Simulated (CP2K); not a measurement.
**NEXAFS of 2-methoxyfuran from linear-response TDDFT**

Wanted: line positions and strengths at the C K edge of 2-methoxyfuran.

Method: linear-response TDDFT with core-valence separation, all-electron GAPW, in CP2K 2026.2.

## (1) The starting structure

Bond lengths: C1–O2 1.420 Å, O2–C3 1.329 Å, C3–C4 1.379 Å, C4–C5 1.417 Å, C5–C6 1.375 Å, C3–O7 1.361 Å, C6–O7 1.358 Å, C1–H8 1.094 Å, C1–H9 1.095 Å, C1–H10 1.095 Å, C4–H11 1.080 Å, C5–H12 1.081 Å, C6–H13 1.081 Å. Angles: C1–O2–C3 115.3°, O2–C1–H8 108.1°, O2–C1–H9 111.0°, O2–C1–H10 111.0°, H8–C1–H9 108.1°, H8–C1–H10 108.1°, H9–C1–H10 110.5°, O2–C3–C4 136.6°, O2–C3–O7 113.4°, C4–C3–O7 110.0°, C3–C4–C5 106.4°, C3–C4–H11 126.5°, C5–C4–H11 127.2°, C4–C5–C6 106.1°.

## (2) Relaxing the start structure

The start structure is a rough guess, built from the bonding pattern.

File run.inp:

```
&GLOBAL
  PROJECT mol
  RUN_TYPE GEO_OPT
  PRINT_LEVEL LOW
  PREFERRED_DIAG_LIBRARY SCALAPACK
&END GLOBAL
&MOTION
  &GEO_OPT
    OPTIMIZER BFGS
    MAX_ITER 60
    MAX_FORCE 6.0E-4
    MAX_DR 6.0E-3
    RMS_DR 3.0E-3
  &END GEO_OPT
&END MOTION
&FORCE_EVAL
  &DFT
    BASIS_SET_FILE_NAME BASIS_MOLOPT_UZH
    POTENTIAL_FILE_NAME POTENTIAL_UZH
    CHARGE 0
    &MGRID
      CUTOFF 320
      REL_CUTOFF 40
    &END MGRID
    &SCF
      EPS_SCF 1.0E-6
      MAX_SCF 60
    &END SCF
    &XC
      &XC_FUNCTIONAL PBE
      &END XC_FUNCTIONAL
    &END XC
  &END DFT
  &SUBSYS
    &CELL
      ABC 14 14 14
      PERIODIC XYZ
    &END CELL
    &TOPOLOGY
      &CENTER_COORDINATES
      &END CENTER_COORDINATES
    &END TOPOLOGY
    &COORD
      C    -2.289700    0.034500    0.216200
      O    -1.268600   -0.947900    0.128200
      C    -0.033300   -0.473400    0.007300
      C     0.561300    0.769400   -0.059800
      C     1.953700    0.539300   -0.189400
      C     2.115600   -0.826100   -0.192800
      O     0.914100   -1.446900   -0.073800
      H    -3.250200   -0.480600    0.311500
      H    -2.322100    0.648900   -0.690100
      H    -2.152700    0.664500    1.101700
      H     0.058600    1.724200   -0.020600
      H     2.741100    1.275200   -0.270300
      H     2.972400   -1.480900   -0.268100
    &END COORD
    &KIND C
      BASIS_SET TZV2P-MOLOPT-PBE-GTH-q4
      POTENTIAL GTH-PBE-q4
    &END KIND
    &KIND O
      BASIS_SET TZV2P-MOLOPT-PBE-GTH-q6
      POTENTIAL GTH-PBE-q6
    &END KIND
    &KIND H
      BASIS_SET TZV2P-MOLOPT-PBE-GTH-q1
      POTENTIAL GTH-PBE-q1
    &END KIND
  &END SUBSYS
&END FORCE_EVAL
```

On the command line:

```sh
> OMP_NUM_THREADS=2 cp2k.psmp -i run.inp -o run.out
```

Numbers of over 12 decimals in the logs are rounded to 6 here.

Output:

```text
 [... set-up and first SCF ...]
    17 DIIS/Diag.  0.18E-05    1.9     0.00000083       -64.0044908452 -3.98E-13
  *** SCF run converged in    17 steps ***
  Electronic density on regular grids:        -37.9999999724        0.0000000276
  Core density on regular grids:               37.9999999977       -0.0000000023
  Total charge density on r-space grids:        0.0000000253
  Total charge density g-space grids:           0.0000000253
  Overlap energy of the core charge distribution:               2.92746e-06
[...]
Total charge density on r-space grids:        0.0000000398
  Total charge density g-space grids:           0.0000000398
  Overlap energy of the core charge distribution:               2.8895e-06
  Self energy of the core charge distribution:               -158.179737
  Core Hamiltonian energy:                                     47.556542
  Hartree energy:                                              64.455356
  Exchange-correlation energy:                                -17.838925
  Total energy:                                               -64.006762
 ENERGY| Total FORCE_EVAL ( QS ) energy [hartree]            -64.006762
```

It took 6.6 min on 2 threads of Arm Neoverse V1, shared host; peak memory 1.6 GiB; 11 min of CPU time.

The optimisation converged. Bond lengths (Å): C1–O2 1.438, O2–C3 1.347, C3–C4 1.372, C3–O7 1.363, C4–C5 1.440, C5–C6 1.362, C6–O7 1.392, C–H 1.082 to 1.101.

## (3) C K edge, PBEh(45%), aug-cc-pVDZ

One atom of each bonding pattern is excited: C1 (bonded to O and 3 H), C3 (bonded to C and 2 O), C4 (bonded to 2 C and H), C5 (bonded to 2 C and H) and C6 (bonded to C, O and H).

File run.inp:

```
&GLOBAL
  PROJECT mol
  RUN_TYPE ENERGY
  PRINT_LEVEL LOW
  PREFERRED_DIAG_LIBRARY SCALAPACK
&END GLOBAL
&FORCE_EVAL
  &DFT
    BASIS_SET_FILE_NAME EMSL_BASIS_SETS
    POTENTIAL_FILE_NAME POTENTIAL
    AUTO_BASIS RI_XAS MEDIUM
    CHARGE 0
    &MGRID
      CUTOFF 300
      REL_CUTOFF 50
      NGRIDS 5
    &END MGRID
    &QS
      METHOD GAPW
    &END QS
    &POISSON
      PERIODIC NONE
      PSOLVER WAVELET
    &END POISSON
    &SCF
      SCF_GUESS ATOMIC
      EPS_SCF 1.0E-07
      MAX_SCF 60
    &END SCF
    &XC
      &XC_FUNCTIONAL
        &HYB_GGA_XC_PBEH
          _BETA 0.45
        &END HYB_GGA_XC_PBEH
      &END XC_FUNCTIONAL
      &HF
        FRACTION 0.45
        &MEMORY
          MAX_MEMORY 4800
        &END MEMORY
      &END HF
    &END XC
    &XAS_TDP
      &DONOR_STATES
        DEFINE_EXCITED BY_INDEX
        ATOM_LIST 1 3 4 5 6
        STATE_TYPES 1s 1s 1s 1s 1s
        N_SEARCH 7
        LOCALIZE
      &END DONOR_STATES
      TAMM_DANCOFF T
      N_EXCITED 30
      GRID C 150 200
      &KERNEL
        RI_REGION 3
        &XC_FUNCTIONAL
          &HYB_GGA_XC_PBEH
            _BETA 0.45
          &END HYB_GGA_XC_PBEH
        &END XC_FUNCTIONAL
        &EXACT_EXCHANGE
          FRACTION 0.45
        &END EXACT_EXCHANGE
      &END KERNEL
    &END XAS_TDP
    &LOCALIZE
    &END LOCALIZE
  &END DFT
  &SUBSYS
    &CELL
      ABC 15 15 15
      PERIODIC NONE
    &END CELL
    &TOPOLOGY
      &CENTER_COORDINATES
      &END CENTER_COORDINATES
    &END TOPOLOGY
    &COORD
      C    -2.289008    0.075309    0.203357
      O    -1.294113   -0.959523    0.116699
      C    -0.035279   -0.492359    0.003654
      C     0.536681    0.752804   -0.064462
      C     1.951063    0.510440   -0.178706
      C     2.128386   -0.839809   -0.170990
      O     0.898824   -1.482546   -0.058698
      H    -3.249479   -0.440169    0.295061
      H    -2.280399    0.698115   -0.704080
      H    -2.113688    0.707050    1.087438
      H     0.028131    1.708179   -0.039718
      H     2.732553    1.258410   -0.257302
      H     2.986330   -1.495901   -0.232254
    &END COORD
    &KIND C
      BASIS_SET aug-cc-pVDZ
      POTENTIAL ALL
    &END KIND
    &KIND O
      BASIS_SET aug-cc-pVDZ
      POTENTIAL ALL
    &END KIND
    &KIND H
      BASIS_SET aug-cc-pVDZ
      POTENTIAL ALL
    &END KIND
  &END SUBSYS
&END FORCE_EVAL
```

Output:

```text
[banner, memory and clock lines left out]
 [... set-up lines ...]
 [... banner ...]
 TOTAL NUMBERS AND MAXIMUM NUMBERS
  Total number of            - Atomic kinds:                                   3
                             - Atoms:                                         13
                             - Shell sets:                                    86
                             - Shells:                                        93
                             - Primitive Cartesian functions:                161
                             - Cartesian basis functions:                    229
                             - Spherical basis functions:                    215
  Maximum angular momentum of the orbital basis functions:                     2
 SCF PARAMETERS         Density guess:                                    ATOMIC
                        max_scf:                                              60
                        max_scf_history:                                       0
                        max_diis:                                              4
                        eps_scf:                                        1.00E-07
                        eps_scf_history:                                0.00E+00
                        eps_diis:                                       1.00E-01
                        eps_eigval:                                     1.00E-05
                        level_shift [a.u.]:                             0.000000
                        Mixing method:                           DIRECT_P_MIXING
                        No outer SCF
 Extrapolation method: initial_guess
 Number of electrons:                                                         52
 Number of occupied orbitals:                                                 26
 Number of molecular orbitals:                                                26
 Number of orbital functions:                                                215
 Number of independent orbital functions:                                    215
 SCF WAVEFUNCTION OPTIMIZATION
  Step     Update method      Time    Convergence         Total energy    Change
     1 P_Mix/Diag. 0.40E+00   24.1     1.16135836      -346.3164751606 -3.46E+02
     2 P_Mix/Diag. 0.40E+00    5.1     0.65088897      -345.2233669813  1.09E+00
     3 P_Mix/Diag. 0.40E+00    5.1     0.37407379      -344.7262089149  4.97E-01
     4 P_Mix/Diag. 0.40E+00    5.2     0.21697332      -344.4882128344  2.38E-01
     5 P_Mix/Diag. 0.40E+00    5.1     0.12567327      -344.3678241289  1.20E-01
     6 P_Mix/Diag. 0.40E+00    5.1     0.07238588      -344.3039044890  6.39E-02
     7 DIIS/Diag.  0.29E-02    5.1     0.06070159      -344.2686447459  3.53E-02
     8 DIIS/Diag.  0.32E-03    5.2     0.00154861      -344.2203890201  4.83E-02
     9 DIIS/Diag.  0.23E-03    5.2     0.00071518      -344.2203894313 -4.11E-07
    10 DIIS/Diag.  0.11E-03    5.1     0.00035774      -344.2203894574 -2.61E-08
    11 DIIS/Diag.  0.57E-04    5.1     0.00009075      -344.2203894937 -3.62E-08
    12 DIIS/Diag.  0.50E-05    5.0     0.00000491      -344.2203894973 -3.60E-09
    13 DIIS/Diag.  0.29E-05    5.1     0.00000264      -344.2203894973 -6.15E-11
    14 DIIS/Diag.  0.11E-05    5.1     0.00000081      -344.2203894973 -9.49E-12
    15 DIIS/Diag.  0.21E-06    5.1     0.00000026      -344.2203894973 -2.84E-12
    16 DIIS/Diag.  0.12E-06    5.1     0.00000007      -344.2203894973 -2.84E-13
  *** SCF run converged in    16 steps ***
  Electronic density on regular grids:        -38.9677899476       13.0322100524
  Core density on regular grids:               52.0000000000       -0.0000000000
  Hard and soft densities (Lebedev):         -267.0236684495     -253.9914578436
  Total Rho_soft + Rho1_hard - Rho1_soft      -52.0000005535
  Total charge density (r-space):              -0.0000005535
  Total Rho_soft + Rho0_soft (g-space):        -0.0000006442
  Overlap energy of the core charge distribution:               1.04419e-05
  Self energy of the core charge distribution:               -299.846817
  Core Hamiltonian energy:                                    -46.779448
  Hartree energy:                                             105.112565
  Exchange-correlation energy:                                -10.896482
  Hartree-Fock Exchange energy:                               -20.003330
  GAPW| Exc from hard and soft atomic rho1:                   -15.239759
  GAPW| local Eh = 1 center integrals:                        -56.567130
  Total energy:                                              -344.220389
  !===========================================================================!
  !                              XAS TDP                                      !
  !    Starting TDDFPT driven X-rays absorption spectroscopy calculations     !
  !===========================================================================!
  # Create and initialize the XAS_TDP environment
 LOCALIZE| The spread relative to a set of orbitals is computed
 LOCALIZE| Orbitals to be localized: Those with index between          1 and        7
 LOCALIZE| Spread defined by the Berry phase operator
 LOCALIZE| Optimal unitary transformation generated by Jacobi algorithm
  XAS_TDP| Reference calculation: Restricted Closed-Shell Kohn-Sham
  XAS_TDP| Tamm-Dancoff Approximation (TDA): On
[...]
[... set-up lines ...]
  XAS_TDP| Exact Exchange Kernel: Yes
  EXACT_EXCHANGE| Scale: 0.450
  EXACT_EXCHANGE| Potential : Coulomb
  EXACT_EXCHANGE| EPS_SCREENING: 1.0E-08
  XAS_TDP| Overlap matrix occupation:  1.00
  # Localizing core orbitals for better identification
    Spread Functional     sum_in -w_i ln(|z_in|^2)    sum_in w_i(1-|z_in|^2)
                          sum_in w_i(1-|z_in|^2)/n
    Initial Spread (Berry) :                 0.6253211265        0.6248287114
                                             0.0892612445
    Localization by iterative Jacobi rotation
    Localization  for spin   1 converged in      2 iterations
    Spread Functional     sum_in -w_i ln(|z_in|^2)    sum_in w_i(1-|z_in|^2)
                          sum_in w_i(1-|z_in|^2)/n
    Total Spread (Berry) :                   0.5991577148        0.5987143455
                                             0.0855306208
  # Diagonalize localized MOs wrt the KS matrix in the subspace of each excited
    atom for better donor state identification.
  # Assign the relevant subset of the    7  lowest energy MOs to excited atoms
                    Associated    Associated        Distance to   MO spread (Ang^2)
  Spin  MO index    atom index     atom kind    MO center (Ang)   -w_i ln(|z_ij|^2)
     1         3             3             C          1.489E-04           2.756E-02
     1         4             1             C          1.020E-04           2.756E-02
     1         5             6             C          1.341E-04           2.756E-02
     1         6             5             C          1.866E-05           2.757E-02
     1         7             4             C          4.066E-05           2.758E-02
  # Integrating the xc kernel on the atomic grids ...
      Excited atom, natoms in RI_REGION:
                 1                    8
                 3                   10
                 4                   11
                 5                    8
                 6                    7
  # Computing the RI 3-center Coulomb integrals ...
  # Computing the RI 3-center Exchange integrals for batch    1(/   3) of 2 atoms of kind: C
  # Start of calculations for donor state of type 1s for atom   4 of kind C
    The following localized MO(s) have been associated with the donor state(s)
    based on the overlap with the components of a minimal STO basis:
                                             Spin   MO index     overlap(sum)
                                                1          7          0.98368
    The next best overlap for spin 1 is 0.00000 for MO with index    1
    Mulliken population analysis retricted to the associated MO(s) yields:
                                                  Spin  MO index     charge
                                                     1         7      0.983
    Calculations done:
    First singlet XAS excitation energy (eV):                282.805683
  # Start of calculations for donor state of type 1s for atom   5 of kind C
    The following localized MO(s) have been associated with the donor state(s)
    based on the overlap with the components of a minimal STO basis:
                                             Spin   MO index     overlap(sum)
                                                1          6          0.98070
    The next best overlap for spin 1 is 0.00000 for MO with index    1
    Mulliken population analysis retricted to the associated MO(s) yields:
                                                  Spin  MO index     charge
                                                     1         6      0.979
    Calculations done:
    First singlet XAS excitation energy (eV):                282.042156
  # Computing the RI 3-center Exchange integrals for batch    2(/   3) of 1 atoms of kind: C
  # Start of calculations for donor state of type 1s for atom   6 of kind C
    The following localized MO(s) have been associated with the donor state(s)
    based on the overlap with the components of a minimal STO basis:
                                             Spin   MO index     overlap(sum)
                                                1          5          0.98634
    The next best overlap for spin 1 is 0.00000 for MO with index    1
    Mulliken population analysis retricted to the associated MO(s) yields:
                                                  Spin  MO index     charge
                                                     1         5      0.986
    Calculations done:
    First singlet XAS excitation energy (eV):                282.918646
  # Computing the RI 3-center Exchange integrals for batch    3(/   3) of 2 atoms of kind: C
  # Start of calculations for donor state of type 1s for atom   1 of kind C
    The following localized MO(s) have been associated with the donor state(s)
    based on the overlap with the components of a minimal STO basis:
                                             Spin   MO index     overlap(sum)
                                                1          4          0.99372
    The next best overlap for spin 1 is 0.00000 for MO with index    1
    Mulliken population analysis retricted to the associated MO(s) yields:
                                                  Spin  MO index     charge
                                                     1         4      0.994
    Calculations done:
    First singlet XAS excitation energy (eV):                285.021860
  # Start of calculations for donor state of type 1s for atom   3 of kind C
    The following localized MO(s) have been associated with the donor state(s)
    based on the overlap with the components of a minimal STO basis:
                                             Spin   MO index     overlap(sum)
                                                1          3          0.99286
    The next best overlap for spin 1 is 0.00000 for MO with index    1
    Mulliken population analysis retricted to the associated MO(s) yields:
                                                  Spin  MO index     charge
                                                     1         3      0.993
    Calculations done:
    First singlet XAS excitation energy (eV):                284.543797
  !===========================================================================!
  !     End of TDDFPT driven X-rays absorption spectroscopy calculations      !
  !===========================================================================!
 ENERGY| Total FORCE_EVAL ( QS ) energy [hartree]           -344.220389
```

Wall time 2.1 min (2 threads); peak memory 2.9 GiB.

215 basis functions. The leading line of an atom is its first one with 35 % of the strongest within 2.5 eV of its lowest line over the strength cut. The first lines with a strength over 0.0015, states within 0.01 eV together:

| atom | energy (eV) | states | strength, one atom |
| --- | --- | --- | --- |
| C1 (bonded to O and 3 H) | 285.02 | 1 | 0.0423 |
|  | 286.16 | 1 | 0.0254 |
|  | 286.19 | 1 | 0.0259 |
|  | 287.15 | 1 | 0.0028 |
|  | 287.39 | 1 | 0.0037 |
|  | 287.82 | 1 | 0.0020 |
|  | 287.88 | 1 | 0.0106 |
| C3 (bonded to C and 2 O) | 284.54 | 1 | 0.0656 |
|  | 287.43 | 1 | 0.0035 |
|  | 287.82 | 1 | 0.0082 |
|  | 288.15 | 1 | 0.0060 |
|  | 288.16 | 1 | 0.0029 |
|  | 288.82 | 1 | 0.0133 |
|  | 288.98 | 1 | 0.0139 |
| C4 (bonded to 2 C and H) | 282.81 | 1 | 0.0398 |
|  | 283.98 | 1 | 0.0080 |
|  | 284.17 | 1 | 0.0099 |
|  | 284.88 | 1 | 0.0033 |
|  | 284.98 | 1 | 0.0021 |
|  | 285.17 | 1 | 0.0017 |
|  | 285.88 | 1 | 0.0016 |
| C5 (bonded to 2 C and H) | 282.04 | 1 | 0.0497 |
|  | 284.23 | 1 | 0.0094 |
|  | 285.12 | 1 | 0.0061 |
|  | 286.03 | 1 | 0.0050 |
|  | 286.32 | 1 | 0.0019 |
|  | 286.62 | 1 | 0.0045 |
|  | 286.98 | 1 | 0.0026 |
| C6 (bonded to C, O and H) | 282.92 | 1 | 0.0515 |
|  | 285.43 | 1 | 0.0160 |
|  | 285.95 | 1 | 0.0151 |
|  | 286.30 | 1 | 0.0059 |
|  | 286.59 | 1 | 0.0016 |
|  | 286.93 | 1 | 0.0040 |
|  | 286.97 | 1 | 0.0029 |

On this uncorrected scale the thresholds (GW2X ionisation energy less its shift, from the run below) lie at C1 287.6, C3 289.0, C4 285.8, C5 286.0 and C6 287.2 eV; lines above them are discretised continuum.

Broadened with Gaussians of full width 0.5 eV, alike atoms added (oscillator strength per eV; rows of zeros left out):

```csv
E (eV),sum,C1,C3,C4
281.50,0.004,0.000,0.000,0.000
281.75,0.036,0.000,0.000,0.000
282.00,0.091,0.000,0.000,0.000
282.25,0.061,0.000,0.000,0.002
282.50,0.050,0.000,0.000,0.027
282.75,0.143,0.000,0.000,0.072
283.00,0.139,0.000,0.000,0.049
283.25,0.037,0.000,0.000,0.009
283.50,0.004,0.000,0.000,0.002
283.75,0.012,0.000,0.000,0.011
284.00,0.043,0.000,0.005,0.028
284.25,0.089,0.000,0.047,0.024
284.50,0.140,0.004,0.120,0.008
284.75,0.125,0.035,0.077,0.008
285.00,0.120,0.079,0.012,0.012
285.25,0.086,0.045,0.001,0.007
285.50,0.049,0.008,0.000,0.004
285.75,0.053,0.014,0.000,0.005
286.00,0.117,0.068,0.000,0.005
286.25,0.131,0.090,0.000,0.008
286.50,0.071,0.031,0.000,0.016
286.75,0.059,0.004,0.000,0.027
287.00,0.060,0.006,0.001,0.019
287.25,0.057,0.011,0.005,0.010
287.50,0.074,0.013,0.011,0.014
287.75,0.115,0.026,0.020,0.015
288.00,0.113,0.031,0.024,0.014
288.25,0.100,0.034,0.020,0.019
288.50,0.106,0.051,0.018,0.015
288.75,0.112,0.043,0.042,0.008
289.00,0.103,0.020,0.056,0.006
289.25,0.070,0.006,0.042,0.008
289.50,0.055,0.007,0.020,0.019
```

(Continued in part 2 of 2.)

[Banner, clock and machine lines of the logs are left out without a mark of their own.]

[Logs are printed without paths, hosts, clocks, repeated set-up lines and the standing remarks that a program may print on its own settings, such as how far it seeks lower states.]

[Hosts, paths, dates, database ids (printed as entryN), source tags and the programs' standing remarks are cut or masked in the printed files.]
